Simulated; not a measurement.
**2H-TaSSe monolayer in a perpendicular field**

Aim: how the 2H-TaSSe monolayer screens a field along its normal, and what the field does to its bands. A positive field points along +c.

Calculated with an electronic-structure code; plane-wave DFT, PBE-D3(BJ), built-in PAW.

## (1) The starting structure

The cell holds 3 atoms: 1 Se, 1 Ta and 1 S. Its edges and angles: a = 3.405 Å, b = 3.405 Å, c = 38.225 Å, α = 90.0°, β = 90.0°, γ = 120.0°. Vacuum lies along c.

## (2) Relaxation

The starting cell is a guess, so the in-plane lattice and the atoms are relaxed first, with the slab cut off from its images along the normal.

File input.yaml:

```yaml
crystal:
  lattice:
    - [3.405, 0.0, 0.0]
    - [-1.7025, 2.9488164999, 0.0]
    - [0.0, 0.0, 38.2245384125]
  atoms:
    - { symbol: Se, position: [0.3333333333, 0.6666666667, 0.4525888531] }
    - { symbol: Ta, position: [0.0, 0.0, 0.5028961436], spin: 1.0 }
    - { symbol: S, position: [0.3333333333, 0.6666666667, 0.5474111469] }
  periodic: [true, true, false]
magnetization:
  spin_polarized: true
kpoints:
  mp_grid: { grid: [12, 12, 1] }
hamiltonian:
  xc: pbe
  dispersion: d3bj
scf:
  occupations: { method: fermi_dirac, width: 0.05 }
  convergence: { dr2_threshold: 1.0e-09 }
relax:
  f_tol: 0.004
  max_steps: 90
  cell: {}
output:
  write_potential: true
  write_density: true
  volumetric_format: npy
```

Run with:

```bash
> dft run input.yaml --threads 2 --pin off --max-ram 3072MiB --backend cpu --events-out ev --progress --plain --runs-dir out
```

Numbers of over 12 decimals in the logs are rounded to 6 here.

What it wrote:

```text
Warning: relax.cell: scf.convergence.dr2_threshold = 1e-9 eV is looser than the 1.6161350882e-10 eV advised for a relaxation that steers and ends on the stress (1e-10 eV for each atom of the cell: 3, times the square of relax.cell.stress_2d_tol = 0.05 N/m over 13.6 Å (the atoms' height at the walk's start and 5 Å past either face), 3.670e-2 GPa, over a crystal's default 0.05). What an SCF threshold leaves in a stress goes as its square root, and in the free energy as the threshold itself, and one threshold admits the most on a small cell: [figures from the program's tests cut] Set scf.convergence.dr2_threshold to 1.6161350882e-10 eV or tighter. [rest of the remark cut]
Engine: dft, aarch64-unknown-linux-gnu
Pseudopotentials: kind: paw
Pseudopotential: Se, paw, valence charge 16, recommended cutoff 420 eV (normal), Se.paw
Pseudopotential: Ta, paw, valence charge 13, recommended cutoff 420 eV (normal), Ta.paw
Pseudopotential: S, paw, valence charge 6, recommended cutoff 420 eV (normal), S.paw
Functional definition: PBE
  parameter kappa = 0.804
  parameter beta = 0.066725
  exchange = pbe_x(kappa = kappa, mu = beta*pi^2/3)
  correlation = pbe_c(beta = beta)
Crystal: 3 atoms, lattice volume = 383.802 Å³
Basis set: ecut = 420 eV, 7495 PW (Γ), exchange–correlation on 48×48×512 points (8 copies of the dense FFT grid, shifted against one another)
Bands: 22, of which v1, the nominal top of the filled ones, is band 18 counted from 1 (17 counted from 0)
Symmetry: 6 space group operations
Space group: P3m1 (ITA 156), of the structure as read, at distance tolerance 7.3e-5 Å
Magnetic group: BNS 156.49 (UNI 1279), of the structure as read, at distance tolerance 7.3e-5 Å
k-points: 19 of 144 (time reversal used)
Non-local potential: Se, projectors of the file, l = 0: 2, l = 1: 2, l = 2: 3, l = 3: 1
Non-local potential: Ta, projectors of the file, l = 0: 3, l = 1: 2, l = 2: 2, l = 3: 1
Non-local potential: S, projectors of the file, l = 0: 2, l = 1: 2, l = 2: 2
PAW form: soft (Blöchl's): semilocal exchange-correlation on the pseudo side does not see the compensation charge
PAW one-centre angular grid: Se, 590 points (default); XC on 64 Gauss nodes
PAW one-centre angular grid: Ta, 590 points (default); XC on 64 Gauss nodes
PAW one-centre angular grid: S, 110 points (default); XC on 64 Gauss nodes
Initial density: superposition of atomic densities (neutral atoms: chi_scale 0, normalization atom)
Starting moments: Σ|m| = 1 μB on 1 of 3 sites
Initial wavefunctions: pseudopotential atomic-orbital guess
Functional: x = pbe(κ = 0.804, μ = 0.219515), c = pbe(β = 0.066725)
SCF iter   1: F=—  HF=-16306.978435 eV  |F-HF|=—  |Δ(HF+E_count)|=         —  Δρ=9.67e-3 (↑9.67e-3 ↓7.96e-3)  dr2=1.78e0  dr2_m=2.74e-2  M=0.717 μB ∫|m|=0.803 μB  β_m=0.30  ethr=3.10e-3  ⟨swp⟩=15.0  Hψ=6486  notcnv=0
Mixer restart at iter 1: flushing history
preconditioner: auto → LDOS  [metal: Δε(μ)=0.083 eV  Ē_g=8.164 eV  σ=0.050 eV  W_gap=0.35  n_scr=22 (ndim 8)  ℏωp=7.8 eV  f_vac=0.797  D(μ)=1.46/eV (n_scr^D=10)]
spin=Collinear: LDOS preconditioning applied to the charge; magnetization (m = ρ↑ − ρ↓) channel mixes plain (no charge-response kernel on spin).
SCF iter   2: F=—  HF=-16306.647489 eV  |F-HF|=—  |Δ(HF+E_count)|=   3.31e-1  Δρ=6.38e-3 (↑6.38e-3 ↓5.25e-3)  dr2=6.74e-1  dr2_m=1.42e-2  M=0.715 μB ∫|m|=0.786 μB  β_m=0.51  ethr=3.10e-3  ⟨swp⟩=3.0  Hψ=1569  notcnv=0
SCF iter   3: F=—  HF=-16306.526631 eV  |F-HF|=—  |Δ(HF+E_count)|=   1.21e-1  Δρ=1.82e-3 (↑1.72e-3 ↓1.82e-3)  dr2=2.38e-2  dr2_m=1.72e-3  M=0.697 μB ∫|m|=0.734 μB  β_m=0.68  ethr=1.93e-3  ⟨swp⟩=3.7  Hψ=1778  notcnv=0
SCF iter   4: F=—  HF=-16306.538396 eV  |F-HF|=—  |Δ(HF+E_count)|=         —  Δρ=9.98e-4 (↑9.98e-4 ↓5.10e-4)  dr2=4.26e-3  dr2_m=1.59e-3  M=0.626 μB ∫|m|=0.646 μB  β_m=0.68  ethr=6.80e-5  ⟨swp⟩=3.4  Hψ=2045  notcnv=0
SCF iter   5: F=—  HF=-16306.538339 eV  |F-HF|=—  |Δ(HF+E_count)|=   5.68e-5  Δρ=3.87e-4 (↑3.29e-4 ↓3.87e-4)  dr2=2.04e-4  dr2_m=4.15e-4  M=0.609 μB ∫|m|=0.624 μB  β_m=0.84  ethr=1.22e-5  ⟨swp⟩=2.8  Hψ=1561  notcnv=0
SCF iter   6: F=—  HF=-16306.538867 eV  |F-HF|=—  |Δ(HF+E_count)|=   5.28e-4  Δρ=2.40e-4 (↑2.40e-4 ↓1.92e-4)  dr2=1.59e-4  dr2_m=1.53e-4  M=0.579 μB ∫|m|=0.590 μB  β_m=0.91  ethr=5.82e-7  ⟨swp⟩=3.8  Hψ=1932  notcnv=0
SCF iter   7: F=—  HF=-16306.539133 eV  |F-HF|=—  |Δ(HF+E_count)|=   2.66e-4  Δρ=1.31e-4 (↑1.31e-4 ↓1.30e-4)  dr2=3.25e-5  dr2_m=5.71e-5  M=0.548 μB ∫|m|=0.557 μB  β_m=0.95  ethr=4.55e-7  ⟨swp⟩=3.1  Hψ=1787  notcnv=0
SCF iter   8: F=—  HF=-16306.539383 eV  |F-HF|=—  |Δ(HF+E_count)|=   2.50e-4  Δρ=8.16e-5 (↑7.38e-5 ↓8.16e-5)  dr2=1.72e-5  dr2_m=1.90e-5  M=0.502 μB ∫|m|=0.510 μB  β_m=0.81  ethr=9.28e-8  ⟨swp⟩=4.1  Hψ=2068  notcnv=0
SCF iter   9: F=—  HF=-16306.539586 eV  |F-HF|=—  |Δ(HF+E_count)|=   2.03e-4  Δρ=5.07e-5 (↑5.07e-5 ↓5.03e-5)  dr2=7.37e-6  dr2_m=8.24e-6  M=0.443 μB ∫|m|=0.450 μB  β_m=0.99  ethr=4.91e-8  ⟨swp⟩=4.7  Hψ=2264  notcnv=0
SCF iter  10: F=—  HF=-16306.539696 eV  |F-HF|=—  |Δ(HF+E_count)|=   1.10e-4  Δρ=3.64e-5 (↑3.64e-5 ↓2.75e-5)  dr2=5.59e-6  dr2_m=2.87e-6  M=0.386 μB ∫|m|=0.392 μB  β_m=0.98  ethr=2.11e-8  ⟨swp⟩=4.9  Hψ=2383  notcnv=0
SCF iter  11: F=—  HF=-16306.539733 eV  |F-HF|=—  |Δ(HF+E_count)|=   3.72e-5  Δρ=1.90e-5 (↑1.90e-5 ↓1.66e-5)  dr2=2.43e-6  dr2_m=8.28e-7  M=0.345 μB ∫|m|=0.350 μB  β_m=0.93  ethr=1.60e-8  ⟨swp⟩=4.2  Hψ=2154  notcnv=0
SCF iter  12: F=—  HF=-16306.539743 eV  |F-HF|=—  |Δ(HF+E_count)|=   9.48e-6  Δρ=8.68e-6 (↑8.68e-6 ↓8.00e-6)  dr2=8.43e-7  dr2_m=1.21e-7  M=0.318 μB ∫|m|=0.323 μB  β_m=0.97  ethr=6.95e-9  ⟨swp⟩=4.4  Hψ=2189  notcnv=0
SCF iter  13: F=—  HF=-16306.539745 eV  |F-HF|=—  |Δ(HF+E_count)|=   2.11e-6  Δρ=2.83e-6 (↑2.83e-6 ↓2.67e-6)  dr2=5.44e-8  dr2_m=9.22e-9  M=0.300 μB ∫|m|=0.305 μB  β_m=0.94  ethr=2.41e-9  ⟨swp⟩=5.0  Hψ=2405  notcnv=0
SCF iter  14: F=—  HF=-16306.539745 eV  |F-HF|=—  |Δ(HF+E_count)|=   2.73e-7  Δρ=8.40e-7 (↑7.74e-7 ↓8.40e-7)  dr2=6.00e-9  dr2_m=8.23e-10  M=0.304 μB ∫|m|=0.308 μB  β_m=0.90  ethr=1.56e-10  ⟨swp⟩=4.5  Hψ=2189  notcnv=0
SCF iter  15: F=—  HF=-16306.539745 eV  |F-HF|=—  |Δ(HF+E_count)|=   3.03e-8  Δρ=2.86e-7 (↑2.67e-7 ↓2.86e-7)  dr2=5.52e-10  dr2_m=1.77e-10  M=0.304 μB ∫|m|=0.309 μB  β_m=0.88  ethr=1.72e-11  ⟨swp⟩=3.8  Hψ=2015  notcnv=0
SCF iter  16: F=-16306.539745 eV  HF=-16306.539745 eV  |F-HF|=1.40e-9  |Δ(HF+E_count)|=   5.93e-9  Δρ=1.16e-7 (↑1.08e-7 ↓1.16e-7)  dr2=3.92e-10  dr2_m=1.91e-11  M=0.304 μB ∫|m|=0.308 μB  ethr=1.58e-12  ⟨swp⟩=8.9  Hψ=6875  notcnv=0
SCF 1 converged in 16 iterations: F = -16306.539745 eV  dr2 = 3.92e-10
[...]
the starting moments were not kept: the SCF closed with an absolute magnetisation of 2.7e-6 μB, where they sum to 1 μB in size (1 site). That is at most 0.1 of that sum. Measured as dr2_m measures the in/out step, that magnetisation stands 8.8e-13 eV from none, at or under the dr2_threshold of 1.0e-9 eV: it is no larger than a step whose dr2_m would equal this threshold.
SCF 3 converged in 11 iterations: F = -16307.112699 eV  dr2 = 5.50e-11
relax step   3: F+E_penalty+E_count = -16307.11269882 eV  Δ(F+E_penalty+E_count) = -6.971e-3 eV  max|allowed force component| = 8.016e-2 eV/Å  Δτ_max = 0.0093 Å  P = +0.111 N/m  Ω = 376.603 Å³  energy of the carried Pulay correction = +1.567e-4 eV  fix = [c, alpha, beta]  reactions: c +0.000 N/m  (11 SCF iters, accepted)
[...]
relax step   4: F+E_penalty+E_count = -16307.11289156 eV  Δ(F+E_penalty+E_count) = -1.927e-4 eV  max|allowed force component| = 9.880e-3 eV/Å  Δτ_max = 0.0028 Å  P = -0.001 N/m  Ω = 376.899 Å³  energy of the carried Pulay correction = +1.502e-4 eV  fix = [c, alpha, beta]  reactions: c -0.000 N/m  (9 SCF iters, accepted)
[...]
relax step   5: F+E_penalty+E_count = -16307.11289511 eV  Δ(F+E_penalty+E_count) = -3.549e-6 eV  max|allowed force component| = 4.252e-3 eV/Å  Δτ_max = 0.0008 Å  P = +0.016 N/m  Ω = 376.910 Å³  energy of the carried Pulay correction = +1.500e-4 eV  fix = [c, alpha, beta]  reactions: c +0.000 N/m  (5 SCF iters, accepted)
[...]
relax step   6: F+E_penalty+E_count = -16307.11289473 eV  Δ(F+E_penalty+E_count) = +3.812e-7 eV  max|allowed force component| = 1.223e-4 eV/Å  Δτ_max = 0.0001 Å  P = -0.003 N/m  Ω = 376.979 Å³  energy of the carried Pulay correction = +1.484e-4 eV  fix = [c, alpha, beta]  reactions: c -0.000 N/m  (6 SCF iters, accepted)
Initial wavefunctions: pseudopotential atomic-orbital guess (no wavefunctions were taken with the density)
iter 1 solved again at ethr=1.38e-7 eV; its pass at ethr=3.10e-3 eV (dr2=4.82e-5 eV) is discarded
SCF iter   1: F=—  HF=-16307.112728 eV  |F-HF|=—  |Δ(HF+E_count)|=         —  Δρ=4.22e-6 (↑4.20e-6 ↓4.22e-6)  dr2=3.19e-8  dr2_m=3.93e-11  M=-0.000 μB ∫|m|=0.000 μB  β_m=0.65  ethr=1.38e-7  ⟨swp⟩=6.5  Hψ=10664  notcnv=0
preconditioner: auto → LDOS  [metal: Δε(μ)=0.099 eV  Ē_g=8.514 eV  σ=0.050 eV  W_gap=0.46  n_scr=18 (ndim 8)  ℏωp=7.9 eV  f_vac=0.812  D(μ)=2.41/eV (n_scr^D=12)]
spin=Collinear: LDOS preconditioning applied to the charge; magnetization (m = ρ↑ − ρ↓) channel mixes plain (no charge-response kernel on spin).
SCF iter   2: F=—  HF=-16307.112727 eV  |F-HF|=—  |Δ(HF+E_count)|=   1.11e-6  Δρ=1.53e-6 (↑1.52e-6 ↓1.53e-6)  dr2=6.93e-9  dr2_m=2.87e-11  M=-0.000 μB ∫|m|=0.000 μB  β_m=0.53  ethr=9.11e-11  ⟨swp⟩=4.4  Hψ=2426  notcnv=0
SCF iter   3: F=—  HF=-16307.112727 eV  |F-HF|=—  |Δ(HF+E_count)|=   5.63e-9  Δρ=6.00e-7 (↑5.92e-7 ↓6.00e-7)  dr2=6.51e-10  dr2_m=2.14e-11  M=-0.000 μB ∫|m|=0.000 μB  β_m=0.61  ethr=1.98e-11  ⟨swp⟩=3.9  Hψ=1850  notcnv=0
SCF iter   4: F=-16307.112727 eV  HF=-16307.112727 eV  |F-HF|=1.11e-9  |Δ(HF+E_count)|=   2.69e-9  Δρ=9.88e-8 (↑9.88e-8 ↓9.17e-8)  dr2=2.21e-11  dr2_m=7.49e-12  M=-0.000 μB ∫|m|=0.000 μB  ethr=1.86e-12  ⟨swp⟩=12.0  Hψ=6768  notcnv=0
the starting moments were not kept: the SCF closed with an absolute magnetisation of 3.6e-5 μB, where they sum to 1 μB in size (1 site). That is at most 0.1 of that sum. Measured as dr2_m measures the in/out step, that magnetisation stands 1.7e-10 eV from none, at or under the dr2_threshold of 1.0e-9 eV: it is no larger than a step whose dr2_m would equal this threshold.
SCF 7 converged in 4 iterations: F = -16307.112727 eV  dr2 = 2.21e-11
relax step   7: F+E_penalty+E_count = -16307.11272674 eV  Δ(F+E_penalty+E_count) = +1.680e-4 eV  max|allowed force component| = 1.713e-4 eV/Å  Δτ_max = 0.0000 Å  P = -0.002 N/m  Ω = 376.979 Å³  fix = [c, alpha, beta]  reactions: c -0.000 N/m  stress off target by 2.12e-3 N/m on what of the cell is left free  SCF on the basis re-selected at this cell (its energy is not comparable with the rows above)  (4 SCF iters)
basis re-selected at this cell: Δ(F+E_penalty+E_count) = +1.680e-4 eV, ΔP = +0.000 N/m vs the last step (what re-selecting the basis moved, of the pressure what is left beyond the Pulay correction that the steps carried, after the strain that the cell walked since its last selection, with what the two solves' SCF thresholds leave and, on support functions, any second-order correction that the steps lacked; it is no m [...]
WARN: The input density's exchange-correlation potential varies sharply where the density is thin. Do not read a vacuum level from v_tot or v_xc, or from such a field of the output density. On a cell that repeats whose density bears no net charge and no dipole along the vacuum's axis use v_es (v_loc + v_h of the components); under efield.dipole_correction with no amplitude use v_es + v_field, which holds any external [...]
SCF converged after 4 iterations
Magnetization: -0.0000 μB (17.5000 up, 17.5000 down)
Absolute magnetization: 0.0000 μB (∫|ρ↑−ρ↓|, with the PAW one-centre terms)
Spin contamination: 0.0000 ħ² per cell (⟨S²⟩ above its minimum at these occupations)
Per-site moments (μB) at R_I (Å): [(-6.258206717748309e-7, 1.074468), (-1.5412324077514306e-5, 1.017688), (-1.8448736716653804e-6, 1.017688)]
Free energy (F): -16307.112727 eV
Harris-Foulkes:  -16307.112727 eV  (|F-HF|=1.11e-9)
Internal energy: -16307.092538 eV  (E = F + TS)
E sigma→0 (E₀):  -16307.102632 eV
Entropy (-TS):   -0.020189 eV (-6.730 meV/atom)
Fermi energy:    -5.574114 eV
--- Per-component energies (eV) ---
  E_band       = -1096.318868
  E_kinetic    = 592.163290
  E_local      = -93629.580871  (includes V_loc(G=0)·N_el)
  E_nonlocal   = -553.156900
  E_hartree    = 46391.820937
  E_xc         = -420.415901
  E_vxc        = -390.470755  (∫ρ·V_xc dr)
  E_paw        = -10908.113365  (= ΣΔE_a)
  E_vpaw       = 101.085251  (= ΣTr[D̂ρ^β])
  E_aug_tail   = -0.000441  (compensation charges beyond the density's cutoff)
  E_ewald      = 42221.095520
  E_disp       = -0.904807  (pairwise vdW)
  E_smearing   = -0.020189  (= −TS)
  E_closure    = -0.000000  (closes the sum)
  Σ components = -16307.112727   (vs F -16307.112727, Δ=0.00e0)
--- Forces (eV/Å), atoms counted from 1 ---
  atom   1  Se     0.00000000    -0.00000000    -0.00014974
  atom   2  Ta    -0.00000000    -0.00000000    -0.00002091
  atom   3  S      0.00000000    -0.00000000     0.00017158
  max |Σ_I F_I| component: 9.41e-7 eV/Å
--- 2D stress c σ (N/m, compression-positive) ---
       -0.002121       0.000000      -0.000000
        0.000000      -0.002121       0.000000
       -0.000000       0.000000      -0.000000
  P = ½ c Tr σ = -0.0021 N/m
--- Band table (eV; the first three rows and the last of 38) ---
  k-point 0 ↑: bands = [... 14 lower, -7.2964, -6.4301, -6.4301, -4.7084, -2.3095, -2.3095, -2.2043, -2.2043]
  k-point 1 ↑: bands = [... 14 lower, -7.4231, -6.5576, -6.5162, -4.7911, -2.5331, -2.3419, -2.2912, -2.1028]
  k-point 2 ↑: bands = [... 14 lower, -7.8719, -6.7872, -6.7011, -5.1111, -2.8508, -2.4574, -2.2991, -1.6331]
  k-point 18 ↓: bands = [... 14 lower, -9.0314, -8.3837, -7.3710, -4.9420, -3.2888, -1.6310, -1.1319, 0.0499]
  the weakly bound empty levels are not read free of the cell's end (no_gap_told)
--- Relaxed structure (6 steps of the walk, 6 accepted, 1 SCFs on fresh bases) ---
  F+E_penalty+E_count = -16307.11272674 eV   max|allowed force component| = 1.713e-4 eV/Å   (the final SCF, on the basis selected at the relaxed cell)
  cell:  # Å, volume = 376.9791 Å³
    - [3.374599, 0.0, 0]
    - [-1.687300, 2.922489, 0]
    - [0, 0, 38.2245384125]
  atoms:
    - { symbol: Se, position: [0.333333, 0.666667, 0.457615] }
    - { symbol: Ta, position: [0, -3.700743415524894e-17, 0.502843] }
    - { symbol: S, position: [0.333333, 0.666667, 0.542438] }
```

Run time: 98 s. Hardware: 2 threads of Arm Neoverse V2, shared host; peak memory 0.74 GiB.

Relaxation path:

```tsv
step	energy less that of the first step (eV)	largest force component (eV/Å)	volume (Å³)
1	0.0000	2.6002	383.80
2	-0.5660	0.3888	381.17
3	-0.5730	0.0802	376.60
4	-0.5731	0.0099	376.90
5	-0.5732	0.0043	376.91
6	-0.5732	0.0001	376.98
7*	-0.5730	0.0002	376.98
```

Relaxation steps marked * repeat the geometry before them on a plane-wave basis chosen anew for their cell, so energy and pressure can jump there.

Forces are held to the 6 operations that the run works with; a distortion that breaks them can't arise in this run.

```tsv
cell as run	before	after	change
a (Å)	3.405	3.375	-0.9 %
b (Å)	3.405	3.375	-0.9 %
```

The atoms that moved most (Å, along periodic axes as changes of fractional coordinates times the final cell, across vacuum about the mean position):

```tsv
atom	dx	dy	dz	length
Se1	0.000	0.000	0.192	0.192
S3	0.000	0.000	-0.190	0.190
```

The relaxed structure:

```xyz
3
Lattice="3.3746 0.0000 0.0000 -1.6873 2.9225 0.0000 0.0000 0.0000 38.2245" Properties=species:S:1:pos:R:3
Se    0.0000    1.9483   17.4921
Ta    0.0000    0.0000   19.2209
S     0.0000    1.9483   20.7345
```

This step gave:

- energy at zero smearing: -16307.1026 eV

The lattice constant a goes from 3.405 to 3.375 Å.

(Continued in part 2 of 2.)

[Logs are printed without paths, hosts, clocks, repeated set-up lines and the standing remarks that a program may print on its own settings, such as how far it seeks lower states.]

[Hosts, paths, dates, database ids (printed as entryN), source tags and the programs' standing remarks are cut or masked in the printed files.]

[Maps of the electrostatic potential energy from the program leave out the sawtooth potential of an applied field or a dipole correction, so their vacuum need not be flat; planar profiles and work functions include it.]
